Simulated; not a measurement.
**Simulated STM of H-type VSe2, 2 layers, 3R stacking**

The cell holds 6 atoms: 4 Se and 2 V. Its edges and angles: a = 3.234 Å, b = 3.234 Å, c = 26.230 Å, α = 90.0°, β = 90.0°, γ = 120.0°. Vacuum lies along c.

```yaml
method: plane-wave DFT, LDA, built-in PAW; Tersoff-Hamann images (and 4 further levels or steps)
program: unnamed code
settings_of_one_run: cutoff 420 eV, 24×24×1 k-mesh, Fermi-Dirac occupations, smearing width 0.05 eV, collinear spin, surface H-type VSe2, 2 layers, 3R stacking, biases (-1, -1.5, -2.5, 1, 1.5, 2.5) V, heights (3, 4.5) Å, PAW set soft 2, starting moments 0.01 -0.47 0.01 0.01 -0.49 0 μB
cost: 6 runs, 7.3 min in all on 8 threads of Arm Neoverse V2, shared host (the runs of this entry)
notes: The run is spin-polarised, with a total moment of -1.09 μB a cell (absolute 1.21). The program’s warnings: xc potential rough in thin density. Spin-orbit coupling is left out.
work_function: 5.73 eV
filled_states_sample_bias_minus_1_v_setpoint_the_mean_density_at_3_a: corrugation 0.30 Å, highest over Se
filled_states_sample_bias_minus_1_v_setpoint_the_mean_density_at_4p5_a: corrugation 0.070 Å, highest over Se
filled_states_sample_bias_minus_1p5_v_setpoint_the_mean_density_at_3_a: corrugation 0.40 Å, highest over Se
filled_states_sample_bias_minus_1p5_v_setpoint_the_mean_density_at_4p5_a: corrugation 0.11 Å, highest over Se
filled_states_sample_bias_minus_2p5_v_setpoint_the_mean_density_at_3_a: corrugation 0.36 Å, highest over Se
filled_states_sample_bias_minus_2p5_v_setpoint_the_mean_density_at_4p5_a: corrugation 0.10 Å, highest over Se
empty_states_sample_bias_plus_1_v_setpoint_the_mean_density_at_3_a: corrugation 0.29 Å, highest over Se
empty_states_sample_bias_plus_1_v_setpoint_the_mean_density_at_4p5_a: corrugation 0.055 Å, highest over Se
empty_states_sample_bias_plus_1p5_v_setpoint_the_mean_density_at_3_a: corrugation 0.21 Å, highest over Se
empty_states_sample_bias_plus_1p5_v_setpoint_the_mean_density_at_4p5_a: corrugation 0.044 Å, highest over Se
empty_states_sample_bias_plus_2p5_v_setpoint_the_mean_density_at_3_a: corrugation 0.062 Å, highest 1.9 Å off the nearest upper atom (Se)
empty_states_sample_bias_plus_2p5_v_setpoint_the_mean_density_at_4p5_a: corrugation 0.015 Å, highest 1.9 Å off the nearest upper atom (Se)
```

The bright spots lie over Se in the filled states and over Se or, by bias and height, over a site between the upper atoms in the empty states, with corrugations from 0.015 to 0.40 Å. Between 3 and 5 Å the density falls as exp(−2κz) with κ from 1.10 to 1.39 Å⁻¹, so the current drops by a factor of 9.0 to 16 per ångström.

[Logs are printed without paths, hosts, clocks, repeated set-up lines and the standing remarks that a program may print on its own settings, such as how far it seeks lower states.]

[Hosts, paths, dates, database ids (printed as entryN), source tags and the programs' standing remarks are cut or masked in the printed files.]
